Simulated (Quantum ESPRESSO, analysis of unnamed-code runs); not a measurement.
# Calculated records

**N_C in C (Fd-3m): configuration coordinates (+1/0) (Quantum ESPRESSO)**

The cell holds 64 atoms: 63 C and 1 N. Cell: a = 7.074 Å, b = 7.074 Å, c = 7.074 Å, α = 90.0°, β = 90.0°, γ = 90.0°. It derives from C. Nearest the centre at fractional (0.500, 0.500, 0.500): N57 at 0.01 Å, C61 at 1.57 Å, C23 at 1.58 Å, C16 at 1.58 Å, C38 at 1.59 Å, C60 at 2.49 Å, C58 at 2.49 Å, C59 at 2.49 Å.

* method: Quantum ESPRESSO plane-wave DFT, LDA-PW92, PseudoDojo 0.4.1 SR LDA standard potentials; relaxation of all atoms of a defect supercell at fixed charge in a uniform background (and 2 further levels or steps)
* program: Quantum ESPRESSO 7.5 and analysis of the unnamed code runs 0.2.0
* settings of one run: cutoff 1142.88 eV, 137 bands, potential files C: C.upf, N: N.upf, valence C: 4.0, N: 5.0 e, potential kinds C: nc, N: nc
* cost: 12 runs, 8.5 min in all on 4 MPI ranks of Arm Neoverse V1, shared host (the runs of this entry)
* notes: These are differences at fixed charge from uncorrected cell energies; ions beyond the cell can’t answer, so in an ionic host they are too small. No level is placed here, since that needs the host’s edges and a correction. Limits: one start from small random displacements, which can miss a deeper distorted minimum; one cell of 64 atoms at the zone centre, images 7.1 Å apart; that one point can miss the host’s band edges, so a level near an edge may be bound by the sampling alone; LDA-PW92 makes the gap too small and tends to spread out bound carriers.
* ΔQ: 0.30 amu½ Å
* relaxation energy of charge plus 1: 0.14 eV
* relaxation energy of charge 0: 0.13 eV
* Huang–Rhys factor of charge 0: 1.2

The change of charge moves the atoms by ΔQ = 0.30 amu½ Å, and the cell's lattice takes up 0.14 eV (charge +1) and 0.13 eV (charge 0). From the minimum of charge 0 to that of charge +1 the largest moves are 0.04 to 0.05 Å, by 3 C atoms, 1.6 Å from the defect's centre.

[Hosts, paths, dates, database ids (printed as entryN), source tags and the programs' standing remarks are cut or masked in the printed files.]
